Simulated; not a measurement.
# A ladder of settings on glassy CaAl2SiO6 (120 atoms), part 3 of 4

One fixed geometry of glassy CaAl2SiO6 (120 atoms) is solved on a ladder of settings. A setting counts as converged where the r.m.s. difference of forces stays under 1 % of the r.m.s. force.

Kohn-Sham DFT, PBE, PAW (set soft_2), plane waves.

The cell: 24 Al, 12 Ca, 72 O and 12 Si. The quench rate of 20 K/ps is many orders above laboratory rates. The starting topology of bonds comes from the classical model. Only the Γ point is sampled, in a cell whose shortest periodic width is 11 Å.

So far. Step 7 (Dispersion D3(BJ)+ATM): Forces differ from the reference by 5.7 meV/Å r.m.s., 0.46 % of their size; the pressure by -2.4 GPa. Step 8 (Norm-conserving potentials (1240 eV)): Forces differ from the reference by 15 meV/Å r.m.s., 1.2 % of their size; the pressure by -0.092 GPa and the gap by -0.0076 eV. It took 60 s and 13 cycles; the reference's time can't be set against it, since the two runs asked for unlike analyses.

**9. A run with a doubtful setting**

A doubtful change is made on purpose, to see how the program answers.

This step: Kohn-Sham DFT, PBE, PAW (set soft_2), plane waves.

Contents of input.yaml:

```yaml
crystal:
  lattice:
    - [11.24782, 0.0, 0.0]
    - [0.0, 11.24782, 0.0]
    - [0.0, 0.0, 11.24782]
  atoms:
    [... the 120 atom lines of step 2 ...]
kpoints:
  mp_grid: { grid: [1, 1, 1] }
hamiltonian:
  xc: pbe
scf:
  occupations: { method: fixed }
  mixing_beta: 60
  max_iter: 100
output:
  forces: true
```

On the command line:

```bash
$ dft run input.yaml --threads 8 --pin off --max-ram 15872MiB --backend cpu --events-out ev --progress --plain --runs-dir out
```

Numbers of over 12 decimals in the logs are rounded to 6 here.

Log:

```text
Error: YAML parse error: error: line 133 column 3: unknown field `mixing_beta`, expected one of max_iter, algorithm, n_extra_bands, self_checks, convergence, lower_state_search, omitted_lower_state_checks, lower_solution_reach, mixing, occupations, eigensolver, initial_density, exx
   --> <input>:133:3
    |
131 | scf:
132 |   occupations: { method: fixed }
133 |   mixing_beta: 60
    |   ^ unknown field `mixing_beta`, expected one of max_iter, algorithm, n_extra_bands, self_checks, convergence, lower_state_search, omitted_lower_state_checks, lower_solution_reach, mixing, occupations, eigensolver, initial_density, exx
134 |   max_iter: 100
135 | output:
    |
```

Run time: 0.03 s. Hardware: 8 threads of Intel Xeon Platinum 8259CL at 2.50GHz (Skylake/Cascade Lake), shared host; peak memory 0.03 GiB.

The run ended with an error.

The program's message: “Error: YAML parse error: error: line 133 column 3: unknown field `mixing_beta`, expected one of max_iter, algorithm, n_extra_bands, self_checks, convergence, lower_state_search, omitted_lower_state_ch …”

The fault in the input: a keyword of another program (scf.mixing_beta = 60). The fix is to take the foreign keyword out.

**10. With crystal.symmetry.detect = false and hamiltonian.dispersion = "d4"**

Changed here: crystal.symmetry.detect = false and hamiltonian.dispersion = "d4".

This step: Kohn-Sham DFT, PBE+D4, PAW (set soft_2), plane waves.

Contents of input.yaml:

```yaml
crystal:
  lattice:
    - [11.24782, 0.0, 0.0]
    - [0.0, 11.24782, 0.0]
    - [0.0, 0.0, 11.24782]
  atoms:
    [... the 120 atom lines of step 2 ...]
  symmetry: { detect: false }
kpoints:
  mp_grid: { grid: [1, 1, 1], shift: [0.0, 0.0, 0.0] }
hamiltonian:
  xc: pbe
  dispersion: d4
scf:
  occupations: { method: fixed }
output:
  forces: true
  stress: true
  populations: true
  dos:
    method: { smearing: { sigma: 0.15 } }
    de: 0.1
    projected: { site_lists: { Al: [Al], Ca: [Ca], O: [O], Si: [Si] } }
  eigenvalues: true
```

Log:

```text
[...]
Crystal: 120 atoms, lattice volume = 1423.001 Å³
Basis set: ecut = 420 eV, 27825 PW (Γ), exchange–correlation on 160×160×160 points (8 copies of the dense FFT grid, shifted against one another)
Bands: 456, of which v1, the nominal top of the filled ones, is band 336 counted from 1 (335 counted from 0)
Symmetry: 1 space group operations
k-points: 1
[...]
SCF iter   1: F=—  HF=-83367.260022 eV  |F-HF|=—  |Δ(HF+E_count)|=         —  Δρ=2.35e-3  dr2=1.26e-1  ethr=1.77e-3  ⟨swp⟩=6.0  Hψ=1618  notcnv=0  defer=118
[...]
SCF iter   8: F=—  HF=-83367.270602 eV  |F-HF|=—  |Δ(HF+E_count)|=   1.79e-6  Δρ=9.54e-6  dr2=1.06e-6  ethr=3.38e-10  ⟨swp⟩=2.0  Hψ=612  notcnv=0  defer=117
SCF iter   9: F=-83367.270602 eV  HF=-83367.270602 eV  |F-HF|=1.73e-8  |Δ(HF+E_count)|=   2.20e-8  Δρ=2.07e-6  dr2=5.84e-8  ethr=1.49e-11  ⟨swp⟩=17.0  Hψ=3591  notcnv=0
WARN: dispersion: an atom stands within reach of a switch of its C6 between two reference coordination numbers of its element: through that C6 alone, e_disp changes by 0.025 eV or more while the distances to its neighbours run over a stretch of 0.05 Å that contains this geometry (sites counted from 0 in the run's list of atoms or, [...]
SCF 1 converged in 9 iterations: F = -83367.270602 eV  dr2 = 5.84e-8
[...]
SCF converged after 9 iterations
Free energy (F): -83367.270602 eV
[...]
Internal energy: -83367.270602 eV  (E = F + TS)
E sigma→0 (E₀):  -83367.270602 eV
Fermi energy:    5.924998 eV
[...]
Σ components = -83367.270602   (vs F -83367.270602, Δ=0.00e0)
--- Forces (eV/Å), atoms counted from 1 ---
  atom   1  Al    -1.75444090    -0.30404944     0.44554969
  atom   2  Al     0.04231931     0.04350119     1.37744196
  atom   3  Al     1.08855542     0.21817919    -1.78876165
  atom   4  Al    -1.77707798    -0.70588607    -1.33559696
[...]
atom 120  Si    -0.17608986    -0.97251920     0.97779236
  max |Σ_I F_I| component: 1.11e-4 eV/Å
--- Stress (GPa, compression-positive) ---
        6.622074       2.275110       0.892695
        2.275100       5.179206      -0.852524
        0.892685      -0.852522       6.867380
  P = ⅓ Tr σ = 6.2229 GPa (62.229 kbar)
--- Band table (eV) ---
[...]
--- Löwdin populations: 120 sites ---
  site symbol       q [e]
     0     Al      1.6439
     1     Al      1.7004
     2     Al      1.8181
[...]
119     Si      2.2915
  spilling = 0.011914 (of n_electrons = 672.000000)
```

Run time: 13 s. Hardware: 8 threads; peak memory 2.2 GiB; 91 s of CPU time.

The program notes that the dispersion model switches parameters near this geometry.

Forces differ from the reference by 12 meV/Å r.m.s., 1.00 % of their size; the pressure by -2.6 GPa. The program warns that the dispersion model switches parameters near this geometry, so part of the change in forces and pressure may be an artefact.

**11. The ladder side by side**

Each row is set against the plane-wave reference (Kohn-Sham DFT, PBE, PAW (set soft_2), plane waves; r.m.s. force component 1.25 eV/Å). Energies are set beside the reference only for runs with its functional, potentials and electron count. The program adds a Pulay correction for the finite basis to its stress, so pressure follows the cutoff otherwise than in a code without one. Times are for 8 threads of Intel Xeon Platinum 8259CL at 2.50GHz (Skylake/Cascade Lake), shared host. The reference's time includes grids, which some other runs skip.

```
                                                                run  Δ force, r.m.s. (meV/Å)  share of r.m.s. force (%)  Δ energy (meV/atom)  Δ pressure (GPa)  Δ gap (eV)  cycles     time  host memory (GiB)
                                                          reference                        -                          -                    -                 -           -       9     14 s                2.2
                                                  functional PBEsol                     35.0                       2.80                    -             -3.75      -0.107      10     13 s                2.2
                                                      cutoff 500 eV                    0.656                     0.0525                -3.04            0.0129      7.0e-4       9     16 s                2.8
                                                      cutoff 350 eV                     8.05                      0.644                 50.9           -0.0832     -0.0092      10     11 s                1.8
                                                   functional HSE06                      152                       12.2                    -             -4.83        1.64      16  3.1 min                5.6
                                              dispersion D3(BJ)+ATM                     5.70                      0.456                    -             -2.36           0       9     13 s                2.2
                               norm-conserving potentials (1240 eV)                     14.8                       1.18                    -           -0.0917     -0.0076      13     60 s                7.8
crystal.symmetry.detect = false and hamiltonian.dispersion = "d4" ‡                     12.5                      0.997                    -             -2.65           0       9     13 s                2.2
```

‡ The program warns that the dispersion model switches parameters near this geometry, so part of these differences may be an artefact.

**12. The reference in detail**

With the settings judged, the reference run is read for its physics.

Neighbours are counted within 2.48 Å (O-Al), 2.93 Å (O-Ca), 2.12 Å (O-Si).

Length of the force by element and coordination:

```
element  coordination  atoms  mean length of the force (eV/Å)  spread  least   most
     Al           all     24                             1.89   0.735  0.560   3.32
     Al             4     16                             1.96   0.799  0.560   3.32
     Al             5      7                             1.88   0.493   1.10   2.73
     Al             6      1                            0.899       0  0.899  0.899
     Ca           all     12                            0.699   0.323  0.306   1.40
     Ca             5      2                            0.365   0.059  0.306  0.424
     Ca             6      6                            0.626   0.237  0.312  0.970
     Ca             7      4                            0.974   0.296  0.569   1.40
      O           all     72                             1.80    1.18  0.215   7.81
      O             2      8                             2.15    1.09   1.12   4.76
      O             3     46                             1.66   0.907  0.491   5.08
      O             4     17                             2.04    1.71  0.215   7.81
      O             5      1                             1.17       0   1.17   1.17
     Si           all     12                             2.81    1.55   1.37   6.74
```

Löwdin charges by element and coordination (they lack the spilled electrons, 0.067 e an atom on average):

```
element  coordination  atoms  mean charge (e)  spread   least    most
     Al           all     24             1.28  0.0487    1.18    1.36
     Al             4     16             1.28  0.0557    1.18    1.36
     Al             5      7             1.29  0.0317    1.23    1.31
     Al             6      1             1.27       0    1.27    1.27
     Ca           all     12             1.79  0.0148    1.76    1.81
     Ca             5      2             1.80   0.001    1.80    1.80
     Ca             6      6             1.79  0.0184    1.76    1.81
     Ca             7      4             1.80  0.0121    1.78    1.81
      O           all     72           -0.898  0.0749   -1.14  -0.742
      O             2      8           -0.863  0.0541  -0.982  -0.805
      O             3     46           -0.884  0.0646   -1.05  -0.742
      O             4     17           -0.947  0.0851   -1.14  -0.807
      O             5      1           -0.986       0  -0.986  -0.986
     Si           all     12             1.69  0.0376    1.63    1.77
```

States in the cell by windows of 1 eV, zero at the Fermi level; the larger projections on atomic orbitals stand beside the total:

```
from (eV)  to (eV)  total   O p  Al p   O s
      -18      -17   45.6   0.4   3.8  34.9
      -17      -16   28.4   0.2   3.3  22.7
      -16      -15    9.5   0.1   0.7   7.7
      -15      -10    0.0   0.0   0.0   0.0
      -10       -9    4.2   2.8   0.1   0.2
       -9       -8    5.4   3.8   0.1   0.3
       -8       -7   15.6  11.2   0.5   0.7
       -7       -6   28.6  21.8   1.2   0.7
       -6       -5   40.7  31.8   2.6   1.1
       -5       -4   60.3  49.5   4.4   1.6
       -4       -3   71.1  62.2   3.6   1.4
       -3       -2   83.2  76.5   2.4   0.9
       -2       -1   77.4  73.1   1.1   0.5
       -1        0   42.6  40.5   0.6   0.2
        0        1    3.0   2.8   0.0   0.0
        1        3    0.0   0.0   0.0   0.0
        3        4    2.0   0.0   0.1   0.5
        4        5   10.8   0.8   1.3   0.7
```

With fixed occupations the program's Fermi level is the highest filled level; weight inside the gap is the broadening of levels at its edges.

Between -26 and -18 eV lie 133 more states.

The levels nearest the highest filled one (over half full), pooled over k-points and spins:

```
level less the highest filled one (eV)  occupation
                                -0.318           2
                                -0.224           2
                                -0.183           2
                                -0.105           2
                               -0.0812           2
                                     0           2
                                  3.45           0
                                  4.32           0
                                  4.50           0
                                  4.63           0
                                  4.77           0
                                  4.93           0
```

Electrostatic potential energy in the ac plane at fractional y = 0.020, with atoms of Al and Ca and O and Si within 0.2 Å of it. With pseudopotentials it is smooth inside the atoms' cores, unlike the true potential.

Ten even steps from '0' (-36 eV) to '9' (12 eV), each cell a mean:
```
99999999999850003422575557767999
99998889999850003788986567999999
99888889999985347999997678999999
99999999999961159999982027999999
99889999999940039999981016999999
98426999999985589999997569999999
98537999999999999999999999999999
98888999999999999999999999999999
88888888999999999768988889999987
37888888999999997213765567999720
27999888887679998425656756899500
79999988873248999988756756899865
99999987776579999999865567999999
99999987777899999999988523799999
99999998888999999999998200499999
99999987799999999998889634788899
99999962489999999875568899888899
99998876799999998730015889888899
99887888888899998610003789999999
88887788888889998751126899999888
78866888888889999887778999999876
78510599998999999999999999977877
89622699999778889744798888401588
99988999998655346300387677300599
```
Columns run along a (11.2 Å; values clipped at the 3rd and 97th percentile), rows up along c (11.2 Å). Atoms in or near the plane, at fractional coordinates: Al at (0.72, 0.53), Ca at (0.63, 0.23), O at (0.58, 0.01), O at (0.86, 0.03), O at (0.43, 0.81), O at (0.77, 0.39), O at (0.73, 0.82), O at (0.97, 0.57), Si at (0.45, 0.95).

Valence density in the ac plane at fractional y = 0.020, with atoms of Al and Ca and O and Si within 0.2 Å of it. It is the smooth field of the valence electrons, not physical close to the nuclei.

Ten steps, logarithmic in the rise over the least value, from '0' (0.0 e/Å³) to '9' (6.5 e/Å³), each cell a mean:
```
01122110123554335788742124566421
00000000012343334455433332232210
00000000001346653221235654210000
11222100002468974211258986310000
24554210002479985201358996310000
35786420001357763100246764200001
35776420000123321100122332100001
33454210000001111222111111000112
54322211000111124665322221112355
85322211123332236897532222113689
85322211246654235787531112113799
63211112357875323454321122212467
21001111246764211122123454321233
00000011233432100000124788631000
00000123322110000000125899742100
00001356642100000011124687632100
11012468753100001135653344321111
22112456642100001368985211111222
32222234321100001479996210011233
33333322221100000257874100011233
23566532112211000124431001222222
24789742123333212344321113466432
24688642124665334677632135799742
12455421135676445899853235899742
```
Columns run along a (11.2 Å), rows up along c (11.2 Å). Atoms in or near the plane, at fractional coordinates: Al at (0.72, 0.53), Ca at (0.63, 0.23), O at (0.58, 0.01), O at (0.86, 0.03), O at (0.43, 0.81), O at (0.77, 0.39), O at (0.73, 0.82), O at (0.97, 0.57), Si at (0.45, 0.95).

Mean Löwdin charges: Al +1.28, Ca +1.79, O -0.90, Si +1.69 e (they miss 1.2 % of the electrons, so they add up to more than the cell's charge).

[end of part 3 of 4]

[Logs are printed without paths, hosts, clocks, repeated set-up lines and the standing remarks that a program may print on its own settings, such as how far it seeks lower states.]

[Hosts, paths, dates, database ids (printed as entryN), source tags and the programs' standing remarks are cut or masked in the printed files.]
